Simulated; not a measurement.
Entries from a set of simulations; values are calculated unless marked as measured.

**ScAl2Ru2: relaxing a made-up structure**

It takes space group P-3m1 (No. 164, trigonal). Conventional cell: a = 4.351 Å, b = 4.351 Å, c = 5.070 Å, α = 90.00°, β = 90.00°, γ = 120.00°. Nearest to Ru lie 5 Al at 2.48 to 2.66 Å and 3 Sc at 2.65 Å. Nearest to Sc lie 6 Ru at 2.65 Å. Al has 5 Ru at 2.48 to 2.66 Å nearest. Farther neighbours are not listed.

```
method               : DFT, r2SCAN, plane-wave PAW, files of the set soft_1, scalar-relativistic, no spin, cell and ions relaxed at zero pressure; PAW set soft_1
program              : unnamed code
settings             : cutoff 500 eV, 7×7×5 k-mesh, Fermi-Dirac occupations, smearing width 0.05 eV, PAW set soft 1
cost                 : 1 run, 6.2 s in all on 4 threads of AMD EPYC 9B45 (Zen 5), shared host (the runs of this entry)
notes                : The runs have no spin, and magnetism wasn’t tested.
space group, relaxed : P-3m1
conventional cell    : a = 4.351, b = 4.351, c = 5.070 Å; α = 90.0°, β = 90.0°, γ = 120.0°
volume per atom      : 16.62 Å³ (guess 16.77)
```

ScAl2Ru2 relaxes to P-3m1 with a = 4.351, b = 4.351 and c = 5.070 Å. The guessed volume was near the relaxed one.

### TaP3W2: relaxing a made-up structure

It takes space group P-62m (No. 189, hexagonal). The conventional cell has a = 6.208 Å, b = 6.208 Å, c = 3.083 Å, α = 90.00°, β = 90.00°, γ = 120.00°. Nearest to W lie 6 P at 2.46 Å. Ta has 3 P at 2.41 Å nearest. Nearest to P lie 1 Ta at 2.41 Å and 4 W at 2.46 Å. Farther neighbours are not listed.

```
method               : DFT, PBE, plane-wave PAW, files of the set soft_1, scalar-relativistic, no spin, cell and ions relaxed at zero pressure; PAW set soft_1
program              : unnamed code
settings             : cutoff 420 eV, 5×5×8 k-mesh, Fermi-Dirac occupations, smearing width 0.05 eV, PAW set soft 1
cost                 : 1 run, 5.4 s in all on 4 threads of AMD EPYC 9B45 (Zen 5), shared host (the runs of this entry)
notes                : Spin-orbit coupling is left out, which can matter for elements this heavy. The runs have no spin, and magnetism wasn’t tested.
space group, relaxed : P-62m
conventional cell    : a = 6.208, b = 6.208, c = 3.083 Å; α = 90.0°, β = 90.0°, γ = 120.0°
volume per atom      : 17.15 Å³ (guess 17.03)
```

TaP3W2 relaxes to P-62m with a = 6.208, b = 6.208 and c = 3.083 Å. The guessed volume was near the relaxed one.

[Logs are printed without paths, hosts, clocks, repeated set-up lines and the standing remarks that a program may print on its own settings, such as how far it seeks lower states.]

[Hosts, paths, dates, database ids (printed as entryN), source tags and the programs' standing remarks are cut or masked in the printed files.]
